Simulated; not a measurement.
**Effective band structure of Ce3NO2 (O on 67 % of the N sites, one arrangement)**

Wanted: the spectral function A(k,E) of Ce3NO2 (O on 67 % of the N sites, one arrangement) along the parent's path. Spin–orbit coupling is left out of the bands unless a step names it.

Main program and level: unnamed code; DFT, PBEsol+U, plane-wave PAW, default files, scalar-relativistic.

The structure was built from a prototype and need not be the compound's stable phase.

In doubt: a part-filled 4f shell, where there is one, can sit in one of many states, so energies may not be the lowest and differences between runs may mislead; derivatives with an open 4f shell can jump between states, which bears on forces and vibrations.

### 1. The structure

Symmetry: C2/m, No. 12, monoclinic system. The conventional cell has a = 6.103 Å, b = 10.571 Å, c = 6.103 Å, α = 90.00°, β = 109.47°, γ = 90.00°. Nearest to Ce lie 4 O at 2.49 Å and 2 N at 2.49 Å. Nearest to O lie 6 Ce at 2.49 Å. N has 6 Ce at 2.49 Å nearest. Nearest to O lie 6 Ce at 2.49 Å. It derives from CeN. How the cell was made: substitutional alloy; site: N; solute: O; fraction 0.6667; sites picked by the rule 'clustered', which a small cell need not show; lattice typed at the start. Farther neighbours and most contacts between anions are not listed.

### 2. Relaxation

Atoms near a foreign or missing neighbour move off the ideal sites, so they are relaxed first.

The input, input.yaml:

```yaml
crystal:
  lattice:
    - [2.4915259014, -2.4915259014, -4.9830518028]
    - [2.4915259014, 4.9830518028, 2.4915259014]
    - [2.4915259014, -2.4915259014, 4.9830518028]
  atoms:
    - { symbol: Ce, position: [0.6666666667, 0.3333333333, 0.0], spin: 1.0 }
    - { symbol: Ce, position: [0.5, 0.0, 0.5], spin: 1.0 }
    - { symbol: Ce, position: [0.8333333333, 0.6666666667, 0.5], spin: 1.0 }
    - { symbol: Ce, position: [0.0, 0.0, 0.0], spin: 1.0 }
    - { symbol: Ce, position: [0.3333333333, 0.6666666667, 0.0], spin: 1.0 }
    - { symbol: Ce, position: [0.1666666667, 0.3333333333, 0.5], spin: 1.0 }
    - { symbol: O, position: [0.75, 0.0, 0.25] }
    - { symbol: O, position: [0.5833333333, 0.6666666667, 0.75] }
    - { symbol: "N", position: [0.9166666667, 0.3333333333, 0.75] }
    - { symbol: O, position: [0.0833333333, 0.6666666667, 0.25] }
    - { symbol: O, position: [0.4166666667, 0.3333333333, 0.25] }
    - { symbol: "N", position: [0.25, 0.0, 0.75] }
magnetization:
  spin_polarized: true
kpoints:
  mp_grid: { grid: [6, 6, 6] }
scf:
  occupations: { method: fermi_dirac, width: 0.05 }
  n_extra_bands: 14
hamiltonian:
  xc: pbesol
  pseudopotentials: { kind: paw }
  hubbard: [{ species: Ce, l: f, u_eff: 5 }]
output:
  forces: true
relax:
  f_tol: 0.04
  max_steps: 40
```

Run with:

```
dft run input.yaml --threads 8 --pin off --max-ram 12288MiB --backend cpu --events-out ev --progress --plain --runs-dir out
```

Numbers of over 12 decimals in the logs are rounded to 6 here.

The log of the run:

```text
Warning: the band count 67 (scf.n_extra_bands) hosts the net moment |M| = 6.0000 μB (N_el = 106) but caps the reachable moment at 2·n_bands − N_el = 28.0000 μB, below the 68 bands that the automatic rule leaves for it — a moment growing past the seed, or the majority channel's smearing tail, pins there with fewer empty majority states than that count leaves; raise or omit scf.n_extra_bands unless the cap is intended
Ce: projections on atomic orbitals take those of the free atom [Kr 4d10] 4f1 5s2 5p6 5d1 6s2, of charge +0.00 (hamiltonian.pseudopotentials.projection_atoms); the dataset's partial waves leave at most 1.4e-5 of an orbital's norm unspanned inside its sphere
O: projections on atomic orbitals take those of the free atom [He] 2s2 2p4, of charge +0.00 (hamiltonian.pseudopotentials.projection_atoms); the dataset's partial waves leave at most 1.9e-8 of an orbital's norm unspanned inside its sphere
N: projections on atomic orbitals take those of the free atom [He] 2s2 2p3, of charge +0.00 (hamiltonian.pseudopotentials.projection_atoms); the dataset's partial waves leave at most 9.3e-9 of an orbital's norm unspanned inside its sphere
scf.n_extra_bands = 14 over 53 filled bands (N_el = 106.0): the run solves 67 bands
Engine: dft, aarch64-unknown-linux-gnu
Pseudopotentials: kind: paw
Pseudopotential: Ce, paw, valence charge 12, recommended cutoff 420 eV (normal), Ce.paw
Pseudopotential: O, paw, valence charge 6, recommended cutoff 420 eV (normal), O.paw
Pseudopotential: N, paw, valence charge 5, recommended cutoff 420 eV (normal), N.paw
Functional definition: PBEsol
  exchange = pbesol_x
  correlation = pbesol_c
Crystal: 12 atoms, lattice volume = 185.600 Å³
Basis set: ecut = 420 eV, 3647 PW (Γ), exchange–correlation on 90×90×90 points (8 copies of the dense FFT grid, shifted against one another)
Bands: 67, of which v1, the nominal top of the filled ones, is band 53 counted from 1 (52 counted from 0)
Symmetry: 4 space group operations
Space group: C2/m (ITA 12), of the structure as read, at distance tolerance 5.7e-5 Å
Magnetic group: BNS 12.58 (UNI 65), of the structure as read, at distance tolerance 5.7e-5 Å
k-points: 68 of 216
Non-local potential: Ce, projectors of the file, l = 0: 3, l = 1: 2, l = 2: 2, l = 3: 3
Non-local potential: O, projectors of the file, l = 0: 2, l = 1: 2, l = 2: 1
Non-local potential: N, projectors of the file, l = 0: 2, l = 1: 2, l = 2: 1
PAW form: soft (Blöchl's): semilocal exchange-correlation on the pseudo side does not see the compensation charge
PAW frozen core: Ce, regenerated for the run's functional, and the local potential with it (the file was generated under x = pbe(κ = 0.804, μ = 0.219515), c = pbe(β = 0.066725))
PAW frozen core: O, regenerated for the run's functional, and the local potential with it (the file was generated under x = pbe(κ = 0.804, μ = 0.219515), c = pbe(β = 0.066725))
PAW frozen core: N, regenerated for the run's functional, and the local potential with it (the file was generated under x = pbe(κ = 0.804, μ = 0.219515), c = pbe(β = 0.066725))
PAW one-centre angular grid: Ce, 590 points (default); XC on 64 Gauss nodes
PAW one-centre angular grid: O, 110 points (default); XC on 64 Gauss nodes
PAW one-centre angular grid: N, 110 points (default); XC on 64 Gauss nodes
Initial density: superposition of atomic densities (chi_scale 0.1, normalization cell, long waves kept (reshape's long-wave potential 0.03 eV rms))
Starting moments: Σ|m| = 6 μB on 6 of 12 sites
Initial wavefunctions: pseudopotential atomic-orbital guess
Functional: x = pbesol(κ = 0.804, μ = 0.123457), c = pbesol(β = 0.046)
SCF iter   1: F=—  HF=-41942.124909 eV  |F-HF|=—  |Δ(HF+E_count)|=         —  Δρ=1.30e-1 (↑1.30e-1 ↓1.26e-1)  dr2=7.94e1  dr2_m=1.14e0  M=0.990 μB ∫|m|=1.272 μB  β_m=0.30  ethr=3.10e-3  ⟨swp⟩=7.6  Hψ=45307  notcnv=0  defer=3
preconditioner: auto → Kerker (q_TF=auto, 2.485 Å⁻¹)  [metal: Δε(μ)=0.001 eV  Ē_g=14.010 eV  σ=0.050 eV  W_gap=0.00  n_scr=44 (ndim 8)  ℏωp=26.4 eV  f_vac=0.002  D(μ)=4.95/eV (n_scr^D=38)]
spin=Collinear: Kerker preconditioning applied to the charge; magnetization (m = ρ↑ − ρ↓) channel mixes plain (no charge-response kernel on spin).
SCF iter   2: F=—  HF=-41925.221428 eV  |F-HF|=—  |Δ(HF+E_count)|=    1.69e1  Δρ=8.59e-2 (↑8.58e-2 ↓8.59e-2)  dr2=3.25e1  dr2_m=5.56e-1  M=0.926 μB ∫|m|=1.200 μB  β_m=0.30  ethr=3.10e-3  ⟨swp⟩=8.9  Hψ=27151  notcnv=0  defer=679
SCF iter   3: F=—  HF=-41918.744256 eV  |F-HF|=—  |Δ(HF+E_count)|=    6.48e0  Δρ=1.11e-1 (↑1.11e-1 ↓2.85e-2)  dr2=2.58e1  dr2_m=5.04e0  M=5.797 μB ∫|m|=6.236 μB  β_m=1.00  ethr=3.10e-3  ⟨swp⟩=14.0  Hψ=65795  notcnv=1  defer=1079
SCF iter   4: F=—  HF=-41915.062932 eV  |F-HF|=—  |Δ(HF+E_count)|=    3.68e0  Δρ=3.80e-2 (↑3.80e-2 ↓2.60e-2)  dr2=1.59e0  dr2_m=1.18e0  M=2.604 μB ∫|m|=3.050 μB  β_m=0.30  ethr=3.10e-3  ⟨swp⟩=11.6  Hψ=45396  notcnv=1  defer=375
SCF iter   5: F=—  HF=-41915.911799 eV  |F-HF|=—  |Δ(HF+E_count)|=   8.49e-1  Δρ=3.17e-2 (↑3.17e-2 ↓1.44e-2)  dr2=3.76e0  dr2_m=4.26e-1  M=2.844 μB ∫|m|=3.254 μB  β_m=0.30  ethr=1.50e-3  ⟨swp⟩=10.1  Hψ=45596  notcnv=0  defer=324
SCF iter   6: F=—  HF=-41916.151902 eV  |F-HF|=—  |Δ(HF+E_count)|=   2.40e-1  Δρ=2.06e-2 (↑2.06e-2 ↓1.06e-2)  dr2=1.45e0  dr2_m=1.73e-1  M=3.045 μB ∫|m|=3.400 μB  β_m=0.30  ethr=1.50e-3  ⟨swp⟩=8.8  Hψ=31338  notcnv=1  defer=429
SCF iter   7: F=—  HF=-41916.706009 eV  |F-HF|=—  |Δ(HF+E_count)|=   5.54e-1  Δρ=4.55e-2 (↑4.55e-2 ↓6.85e-3)  dr2=6.19e0  dr2_m=7.47e-1  M=3.345 μB ∫|m|=3.684 μB  β_m=0.30  ethr=1.37e-3  ⟨swp⟩=11.3  Hψ=44582  notcnv=1  defer=381
SCF iter   8: F=—  HF=-41917.333202 eV  |F-HF|=—  |Δ(HF+E_count)|=   6.27e-1  Δρ=4.55e-2 (↑4.55e-2 ↓9.62e-3)  dr2=4.62e0  dr2_m=9.55e-1  M=4.302 μB ∫|m|=4.622 μB  β_m=0.30  ethr=1.37e-3  ⟨swp⟩=9.7  Hψ=26393  notcnv=1  defer=349
SCF iter   9: F=—  HF=-41918.329167 eV  |F-HF|=—  |Δ(HF+E_count)|=   9.96e-1  Δρ=3.59e-2 (↑3.59e-2 ↓1.09e-2)  dr2=1.28e0  dr2_m=8.68e-1  M=5.051 μB ∫|m|=5.369 μB  β_m=1.00  ethr=1.37e-3  ⟨swp⟩=15.2  Hψ=58197  notcnv=0  defer=387
SCF iter  10: F=—  HF=-41919.703107 eV  |F-HF|=—  |Δ(HF+E_count)|=    1.37e0  Δρ=2.52e-2 (↑2.52e-2 ↓8.62e-3)  dr2=1.60e0  dr2_m=1.89e-1  M=5.583 μB ∫|m|=5.975 μB  β_m=1.00  ethr=1.21e-3  ⟨swp⟩=8.6  Hψ=21070  notcnv=0  defer=305
SCF iter  11: F=—  HF=-41920.939483 eV  |F-HF|=—  |Δ(HF+E_count)|=    1.24e0  Δρ=2.26e-2 (↑2.26e-2 ↓1.16e-2)  dr2=1.74e0  dr2_m=1.05e-1  M=5.787 μB ∫|m|=6.221 μB  β_m=1.00  ethr=1.21e-3  ⟨swp⟩=8.8  Hψ=19155  notcnv=0  defer=719
[...]
SCF iter   1: F=—  HF=-41922.028958 eV  |F-HF|=—  |Δ(HF+E_count)|=         —  Δρ=7.04e-4 (↑6.72e-4 ↓7.04e-4)  dr2=1.30e-4  dr2_m=7.74e-4  M=-1.952 μB ∫|m|=6.271 μB  β_m=0.30  ethr=2.05e-7  ⟨swp⟩=6.1  Hψ=83043  notcnv=0  defer=22
spin=Collinear: Kerker preconditioning applied to the charge; magnetization (m = ρ↑ − ρ↓) channel mixes plain (no charge-response kernel on spin).
SCF iter   2: F=—  HF=-41922.030259 eV  |F-HF|=—  |Δ(HF+E_count)|=   1.30e-3  Δρ=5.25e-4 (↑5.10e-4 ↓5.25e-4)  dr2=6.47e-5  dr2_m=4.41e-4  M=-1.951 μB ∫|m|=6.276 μB  β_m=0.65  ethr=1.22e-7  ⟨swp⟩=3.0  Hψ=16830  notcnv=0  defer=10
SCF iter   3: F=—  HF=-41922.032030 eV  |F-HF|=—  |Δ(HF+E_count)|=   1.77e-3  Δρ=8.17e-5 (↑5.60e-5 ↓8.17e-5)  dr2=8.82e-6  dr2_m=6.43e-6  M=-1.947 μB ∫|m|=6.293 μB  β_m=0.82  ethr=6.11e-8  ⟨swp⟩=4.0  Hψ=20099  notcnv=0  defer=10
SCF iter   4: F=—  HF=-41922.032091 eV  |F-HF|=—  |Δ(HF+E_count)|=   6.09e-5  Δρ=5.40e-5 (↑3.38e-5 ↓5.40e-5)  dr2=7.13e-6  dr2_m=1.33e-6  M=-1.948 μB ∫|m|=6.296 μB  β_m=0.91  ethr=8.32e-9  ⟨swp⟩=4.4  Hψ=18920  notcnv=0  defer=10
SCF iter   5: F=—  HF=-41922.032126 eV  |F-HF|=—  |Δ(HF+E_count)|=   3.51e-5  Δρ=4.44e-5 (↑4.15e-5 ↓4.44e-5)  dr2=8.22e-6  dr2_m=6.93e-7  M=-1.948 μB ∫|m|=6.297 μB  β_m=0.96  ethr=6.73e-9  ⟨swp⟩=4.4  Hψ=19349  notcnv=0  defer=10
WARN: a single-point calculation of the run's input, under the relaxation's own `scf.mixing.negative_modes` where the relaxation goes by `scf.lower_state_search: light` itself or types `scf.max_iter`, was made at the relaxed geometry, from the atoms, with one SCF from other starting moments behind it, in 93 SCF iterations in all. It converged 60.6 meV below the relaxation's final energy, with moments (0.91, -0.91, -0.92, 0.91, 0.92, -0.91, 0.00, 0.00, 0.00, 0.00, 0.00, 0.00 Bohr magnetons, atom by atom), and the relaxation continues in that state, with 2 of the 4 symmetry operations imposed so far. [rest of the remark cut]
WARN: this relaxation goes on in a lower state, found at its end (end_state_compared): <dir> holds labels of the higher one, and is kept as <dir>
Initial density: read from a saved state, or passed on in memory by an earlier SCF of this step, an earlier step, the calling program or the single point that the run made first
Starting moments: Σ|m| = 5.48 μB on 6 of 12 sites; this step starts from the density that it was given
iter 1 solved again at ethr=2.41e-8 eV; its pass at ethr=3.10e-3 eV (dr2=2.56e-5 eV) is discarded
SCF iter   1: F=—  HF=-41922.038923 eV  |F-HF|=—  |Δ(HF+E_count)|=         —  Δρ=1.79e-6 (↑1.73e-6 ↓1.79e-6)  dr2=9.66e-9  dr2_m=1.64e-9  M=0.000 μB ∫|m|=6.283 μB  β_m=0.30  ethr=2.41e-8  ⟨swp⟩=6.2  Hψ=86052  notcnv=0
preconditioner: auto → Kerker (q_TF=auto, 2.485 Å⁻¹)  [metal: Δε(μ)=0.017 eV  Ē_g=12.868 eV  σ=0.050 eV  W_gap=0.09  n_scr=44 (ndim 8)  ℏωp=26.4 eV  f_vac=0.004  D(μ)=3.50/eV (n_scr^D=16)]
spin=Collinear: Kerker preconditioning applied to the charge; magnetization (m = ρ↑ − ρ↓) channel mixes plain (no charge-response kernel on spin).
SCF iter   2: F=-41922.038923 eV  HF=-41922.038923 eV  |F-HF|=6.80e-8  |Δ(HF+E_count)|=   4.79e-8  Δρ=1.61e-6 (↑1.52e-6 ↓1.61e-6)  dr2=6.79e-9  dr2_m=1.48e-9  M=0.000 μB ∫|m|=6.283 μB  ethr=9.11e-12  ⟨swp⟩=7.1  Hψ=40010  notcnv=0
SCF 4 converged in 2 iterations: F = -41922.038923 eV  dr2 = 6.79e-9
relax step   5: F+E_penalty+E_count = -41922.03892325 eV  Δ(F+E_penalty+E_count) = -6.056e-2 eV  max|allowed force component| = 1.117e-2 eV/Å  Δτ_max = 0.0000 Å  (2 SCF iters, accepted)
NSCF: frozen V_eff on 68 k-points
the band table was solved once a step of the walk had ended and its energy, with any forces and stress, was formed, with the checks that follow a solve (44565 applications of the Hamiltonian). They found nothing against the state; the energy, forces and stress were not computed again (output.eigenvalues in the input reference)
SCF converged after 2 iterations
Magnetization: 0.0000 μB (53.0000 up, 53.0000 down)
Absolute magnetization: 6.1875 μB (∫|ρ↑−ρ↓|, with the PAW one-centre terms)
Spin contamination: 3.0377 ħ² per cell (⟨S²⟩ above its minimum at these occupations)
Per-site moments (μB) at R_I (Å): [(0.913468, 1.017958), (-0.913465, 1.017958), (-0.915594, 1.020590), (0.913468, 1.017958), (0.915597, 1.020590), (-0.913465, 1.017958), (4.765026333366666e-8, 1.017958), (2.65206135955841e-7, 1.027370), (-2.983392646657814e-7, 1.020466), (-1.3749860204169005e-7, 1.025208), (4.7650263472629854e-8, 1.017958), (-2.983392648135702e-7, 1.020466)]
Free energy (F): -41922.038923 eV
Harris-Foulkes:  -41922.038923 eV  (|F-HF|=6.80e-8)
Internal energy: -41922.009701 eV  (E = F + TS)
E sigma→0 (E₀):  -41922.024312 eV
Entropy (-TS):   -0.029222 eV (-2.435 meV/atom)
Fermi energy:    16.574276 eV
--- Per-component energies (eV) ---
  E_band       = 338.023969
  E_kinetic    = 3209.413296
  E_local      = -2998.234915  (includes V_loc(G=0)·N_el)
  E_nonlocal   = 58.179570
  E_hartree    = 1042.013435
  E_xc         = -1754.378662
  E_vxc        = -2026.975708  (∫ρ·V_xc dr)
  E_hubbard    = 2.793488  (on-site DFT+U / exact-exchange correction)
  E_vhub       = -11.303994  (the Hubbard potential's part of the band-sum identity)
  E_paw        = -33192.478840  (= ΣΔE_a)
  E_vpaw       = 22.906665  (= ΣTr[D̂ρ^β])
  E_aug_tail   = 0.009816  (compensation charges beyond the density's cutoff)
  E_ewald      = -8290.882012
  E_core_change = 1.555123  (= ΣΔE_core)
  E_smearing   = -0.029222  (= −TS)
  E_closure    = 0.000000  (closes the sum)
  Σ components = -41922.038923   (vs F -41922.038923, Δ=0.00e0)
--- Forces (eV/Å), atoms counted from 1 ---
  atom   1  Ce     0.01116234    -0.00279076     0.00807835
  atom   2  Ce    -0.01116621     0.00280324    -0.00808721
  atom   3  Ce     0.00457688    -0.00457688    -0.00198881
  atom   4  Ce     0.00279076    -0.01116234     0.00807835
  atom   5  Ce    -0.00456826     0.00456826     0.00201748
  atom   6  Ce    -0.00280324     0.01116621    -0.00808721
  atom   7  O      0.00825618     0.00820492    -0.00004138
  atom   8  O     -0.00004139     0.00004139     0.00000521
  atom   9  N      0.00083452     0.00086181     0.00005865
  atom  10  O      0.00002778    -0.00002778    -0.00005171
  atom  11  O     -0.00820492    -0.00825618    -0.00004138
  atom  12  N     -0.00086181    -0.00083452     0.00005865
  max |Σ_I F_I| component: 2.59e-6 eV/Å
--- Band table (eV; the first three rows and the last of 136) ---
  k-point 0 ↑: bands = [... 49 lower, 14.7509, 14.7886, 17.2966, 17.3206, 17.5735, 17.5763, 17.5795, 17.7530, ... 10 higher]
  k-point 1 ↑: bands = [... 49 lower, 14.7510, 14.7873, 17.3134, 17.4304, 17.5332, 17.5427, 17.6292, 17.7251, ... 10 higher]
  k-point 2 ↑: bands = [... 49 lower, 14.7510, 14.7863, 17.2421, 17.3745, 17.4602, 17.7950, 17.8396, 17.9385, ... 10 higher]
  k-point 67 ↓: bands = [... 49 lower, 14.5750, 14.6584, 15.8615, 15.9553, 16.8115, 17.3955, 17.4376, 17.4666, ... 10 higher]
Occupation matrices written to <dir>
--- Relaxed structure (5 steps of the walk, 4 accepted, 0 SCFs on fresh bases) ---
  F+E_penalty+E_count = -41922.03892325 eV   max|allowed force component| = 1.117e-2 eV/Å
  atoms:
    - { symbol: Ce, position: [0.665339, 0.331014, -0.00373759], spin: 0.91 }
    - { symbol: Ce, position: [0.501328, 0.00231938, 0.503738], spin: -0.91 }
    - { symbol: Ce, position: [0.836342, 0.666667, 0.501758], spin: -0.92 }
    - { symbol: Ce, position: [0.000991759, 0.00231938, -0.00373759], spin: 0.91 }
    - { symbol: Ce, position: [0.330325, 0.666667, -0.00175808], spin: 0.92 }
    - { symbol: Ce, position: [0.165675, 0.331014, 0.503738], spin: -0.91 }
    - { symbol: O, position: [0.753380, 0.00675938, 0.25], spin: 0.0 }
    - { symbol: O, position: [0.583333, 0.666667, 0.75], spin: 0.0 }
    - { symbol: N, position: [0.917404, 0.334807, 0.75], spin: 0.0 }
    - { symbol: O, position: [0.083333, 0.666667, 0.25], spin: 0.0 }
    - { symbol: O, position: [0.413287, 0.326574, 0.25], spin: 0.0 }
    - { symbol: N, position: [0.249263, -0.001474, 0.75], spin: 0.0 }
```

The job ended after 19 min (8 threads of Arm Neoverse N1, shared host; peak memory 3.1 GiB; 2.4 h of CPU time).

Step by step:

```
step  energy less that of the first step (eV)  largest force component (eV/Å)
   1                                   0.0000                          0.3106
   2                                   0.1311                          0.7983
   3                                  -0.0387                          0.0598
   4                                  -0.0400                          0.0098
   5                                  -0.1005                          0.0112
```

Relaxation step 2 was tried and not accepted.

The atoms that moved most (Å):

```
atom      dx      dy      dz  length
  O7   0.025   0.025   0.000   0.036
 O11  -0.025  -0.025   0.000   0.036
 Ce2   0.018  -0.001   0.018   0.026
 Ce4  -0.001   0.018  -0.018   0.026
 Ce6   0.001  -0.018   0.018   0.026
 Ce1  -0.018   0.001  -0.018   0.026
 Ce3   0.012  -0.012  -0.006   0.018
 Ce5  -0.012   0.012   0.006   0.018
```

Numbers from this step:

| Quantity | Value |
| --- | --- |
| free energy | -41922.0389 eV |
| energy at zero smearing | -41922.0243 eV |
| smearing term TS | 0.02922 eV |
| Fermi energy | 16.57 eV |
| absolute magnetization | 6.187 μB |
| symmetry operations | 2 |

The relaxation ends 8.4 meV an atom lower, with a largest force component of 0.011 eV/Å.

(Part 1 of 4 ends here.)

[Logs are printed without paths, hosts, clocks, repeated set-up lines and the standing remarks that a program may print on its own settings, such as how far it seeks lower states.]

[Hosts, paths, dates, database ids (printed as entryN), source tags and the programs' standing remarks are cut or masked in the printed files.]

[Maps of the electrostatic potential energy from the program leave out the sawtooth potential of an applied field or a dipole correction, so their vacuum need not be flat; work functions include it.]
